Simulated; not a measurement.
# SnS (puckered layers in the stacking of the orthorhombic crystal): the gap up the ladder of methods, part 2 of 2

Wanted: a ladder of band gaps for SnS (puckered layers in the stacking of the orthorhombic crystal), from density functionals to G0W0.

Density functionals, hybrids and G0W0, plane waves, PAW. Known limits of the many-body steps: finite bands, screening cutoff and k mesh; no spin-orbit coupling in G0W0.

So far. Step 3 (PBE+SOC on the 4×6×1 mesh): Over mesh and listed points the gap is 0.891 eV, from k = (0.450, 0.000, 0.000) to k = (0.000, 0.333, 0.000). The least direct gap found is 1.159 eV, at k = (0.000, 0.333, 0.000). On the 4×6×1 mesh alone the same run gives 0.942 eV, so that mesh misses an edge of PBE+SOC: 0.942 − 0.891 = +0.051 eV.

## 5. G0W0@PBE, 6×6×1 mesh, 1704 empty bands, screening to 90 eV

G0W0 replaces the xc potential by a self-energy built once from the orbitals of the start. Levels are corrected in the window of bands that the input names, at points of the mesh.

This step: G0W0 on PBE, plane waves, PAW.

input.yaml reads:

```yaml
crystal:
  lattice:
    - [4.2639620041, 0.0, 0.0]
    - [0.0, 4.0191213987, 0.0]
    - [0.0, 0.0, 51.3]
  atoms:
    - { symbol: Sn, position: [0.1039745906, 0.25, 0.3632162494] }
    - { symbol: Sn, position: [0.6094063758, 0.75, 0.4199363656] }
    - { symbol: S, position: [0.5243604677, 0.75, 0.3693505101] }
    - { symbol: S, position: [0.0250223334, 0.25, 0.4136603584] }
    - { symbol: Sn, position: [0.8941586969, 0.75, 0.5285210091] }
    - { symbol: Sn, position: [0.3941586969, 0.25, 0.4714789909] }
    - { symbol: S, position: [0.4830775357, 0.25, 0.5223380763] }
    - { symbol: S, position: [0.9830775357, 0.75, 0.4776619237] }
    - { symbol: Sn, position: [0.1094063758, 0.25, 0.5800636344] }
    - { symbol: Sn, position: [0.6039745906, 0.75, 0.6367837506] }
    - { symbol: S, position: [0.5250223334, 0.75, 0.5863396416] }
    - { symbol: S, position: [0.0243604677, 0.25, 0.6306494899] }
  periodic: [true, true, false]
kpoints:
  mp_grid: { grid: [6, 6, 1] }
hamiltonian:
  xc: pbe
scf:
  occupations: { method: fixed }
  convergence: { dr2_threshold: 1.0e-10 }
gw:
  n_empty_bands: 1704
  ecut_chi: 90.0
  qp_bands: [v4, c4]
  qp_kpoints: band_edges
  screening: { model: contour_deformation }
```

The run is started by

```
dft run input.yaml --threads 3 --pin off --max-ram 92160MiB --backend cuda --events-out ev --progress --plain --runs-dir out --devices 1 --max-vram 13GiB  # rebuilt from the run's record
```

Numbers of over 12 decimals in the logs are rounded to 6 here.

The program printed:

```text
GPUs: using 1 of 1 available (devices: 1).
[...]
GPU FFT provider: cuFFT
GPU libraries: cuBLAS 13.8.2, cuFFT 12.4.0, cuSOLVER 12.3.4
Crystal: 12 atoms, lattice volume = 879.148 Å³
Basis set: ecut = 420 eV, 17165 PW (Γ)
Bands: 72, of which v1, the nominal top of the filled ones, is band 60 counted from 1 (59 counted from 0)
Symmetry: 4 space group operations
[...]
k-points: 16 of 36 (time reversal used)
[...]
0    64     -1.4336    -6.9766    -3.9305   -11.0515  0.7542    -1.2888    -1.2892  root
[...]
12    61     -2.9118    -9.0397    -3.1953   -12.3799  0.7583    -2.7665    -2.7670  root
    12    62     -2.9118    -9.0397    -3.1953   -12.3799  0.7583    -2.7665    -2.7670  root
    12    63     -2.6382    -8.9432    -3.2472   -12.3985  0.7490    -2.4290    -2.4301  root
    12    64     -2.6382    -8.9432    -3.2472   -12.3985  0.7490    -2.4290    -2.4301  root
[key lines of the parts left out:]
SCF converged after 11 iterations
Free energy (F): -41562.851666 eV
Fermi energy:    -4.375786 eV
```

It took 13 min on 1 × NVIDIA H100 80GB HBM3 (shared by 6 runs) with 3 threads of AMD EPYC 7R13 (Zen 3), shared host; peak memory 16 GiB.

Numbers from this step:

* bands summed: 1764
* plane waves in the screening matrix: 1699
* G0W0 gap over the corrected points: 1.358 eV
* k of the valence top: -0.5, 0, 0
* k of the conduction bottom: 0, 0.3333, 0
* starting gap on the mesh: 0.9684 eV
* Z at the valence top: 0.7464
* Z at the conduction bottom: 0.7594
* least direct G0W0 gap over the corrected points: 1.658 eV

Over 12 of 16 irreducible mesh points the G0W0 gap is 1.358 eV, from k = (-0.500, 0.000, 0.000) to k = (0.000, 0.333, 0.000). The PBE gap of this run on the mesh is 0.968 eV. The two states that bound the G0W0 gap lie that far apart at the start, so the correction of the gap is 1.358 − 0.968 = +0.390 eV. The program's warnings for this run: subspace factor gpu capped.

## 6. The ladder

Each gap is the least one over the points named; times are wall times on shared hosts, not benchmarks. A G0W0 time includes the run's own self-consistent start. Runs with listed points see these and the mesh alone, so an edge that moves elsewhere is missed. Rows marked * are further runs, not shown as steps, whose inputs differ from the G0W0 step on the same start in the columns given; solver thresholds can differ too.

| level | mesh | files, cutoff | bands summed, screening | points | gap (eV) | valence top | conduction bottom | least direct gap (eV) | time |
| --- | --- | --- | --- | --- | --- | --- | --- | --- | --- |
| PBE | 4×6×1 | soft_2 PAW, 420 eV | - | mesh and path | 0.918 | (0.450, 0.000, 0.000) | (0.000, 0.333, 0.000) | 1.187 | 11 s |
| PBE+SOC | 4×6×1 | soft_2 PAW, 420 eV | - | mesh and listed points | 0.891 | (0.450, 0.000, 0.000) | (0.000, 0.333, 0.000) | 1.159 | 9.7 s |
| HSE06 | 4×6×1 | soft_2 PAW, 420 eV | - | mesh and listed points | 1.293 | (0.450, 0.000, 0.000) | (0.000, 0.333, 0.000) | 1.659 | 2 min |
| G0W0@PBE* | 6×6×1 | soft_2 PAW, 420 eV | 765, 50 eV | 12 of 16 irreducible mesh points | 1.242 | (-0.500, 0.000, 0.000) | (0.000, 0.333, 0.000) | 1.557 | 3.6 min |
| G0W0@PBE | 6×6×1 | soft_2 PAW, 420 eV | 1764, 90 eV | 12 of 16 irreducible mesh points | 1.358 | (-0.500, 0.000, 0.000) | (0.000, 0.333, 0.000) | 1.658 | 13 min |

## 7. Results

- PBE, over mesh and path: 0.918 eV
- PBE+SOC, over mesh and listed points: 0.891 eV
- HSE06, over mesh and listed points: 1.293 eV
- G0W0@PBE (1764 bands, 6×6×1), over 12 of 16 irreducible mesh points: 1.358 eV
- known limits: finite bands, screening cutoff and k mesh; no spin-orbit coupling in G0W0

What this shows: The rows run from 0.891 eV (PBE+SOC) to 1.358 eV (G0W0@PBE (1764 bands, 6×6×1)). They differ in mesh, bands and screening cutoff of G0W0 and the points over which the gap was sought as well as in level, so only pairs that share these are like for like. PBE+SOC against PBE: 0.891 − 0.918 = −0.027 eV, with the same mesh, set of files (read in its fully relativistic form for the spin-orbit run) and cutoff, and both edges at the same k points. The spin-orbit run sees mesh and listed points alone, so its gap is an upper bound: the coupling can move an edge off these points, the more so as this crystal has no centre of inversion, and the change over the zone, its sign included where it is small, is not known. HSE06 against PBE: 1.293 − 0.918 = +0.375 eV, with the same mesh, files and cutoff, and both edges at the same k points. G0W0@PBE (1764 bands, 6×6×1) moves the gap of its own start on the mesh by 1.358 − 0.968 = +0.390 eV, between the same two levels. Over mesh and path, PBE puts the valence top at k = (0.450, 0.000, 0.000), where no G0W0 correction was computed. The G0W0 gap over the whole zone is therefore not known from this run; at its settings it can only be equal to or under the 1.358 eV found, and no correction is carried over from another point. For the start itself the gap is 0.918 eV over mesh and path and 0.968 eV on the mesh of the G0W0 run, in runs that differ in mesh (4×6×1 and 6×6×1). What spin-orbit coupling does to the G0W0 levels was not computed, so no sum with the G0W0 gap is formed. For G0W0@PBE: from 765 bands and 50 eV to 1764 bands and 90 eV the gap moves by 1.358 − 1.242 = +0.116 eV; bands and screening cutoff rise together, so their parts are not told apart. Two runs can't test a law of convergence, so the limit is not known. For G0W0@PBE (1764 bands, 6×6×1): the program's warnings for this run: subspace factor gpu capped. The G0W0 runs are scalar-relativistic. No pair of G0W0 runs that differ in the mesh alone is shown (6×6×1 is a supercell whose nearest images lie 24 Å apart), so the error from the mesh is not known here. G0W0 is shown with one set of atomic data (soft_2 PAW), so the error from the files is not known here.

[Paths, hosts, dates, memory and timing lines, banners, echoed tables and standing remarks are left out of the program output.]

[Logs are printed without paths, hosts, clocks, repeated set-up lines and the standing remarks that a program may print on its own settings, such as how far it seeks lower states.]

[Runs of the session that timed out or met a known fault of the program may be left out.]

[Cells called generated may have been cut or substituted from an entry of the Crystallography Open Database or the Materials Project.]

[Hosts, paths, dates, database ids (printed as entryN), source tags and the programs' standing remarks are cut or masked in the printed files.]
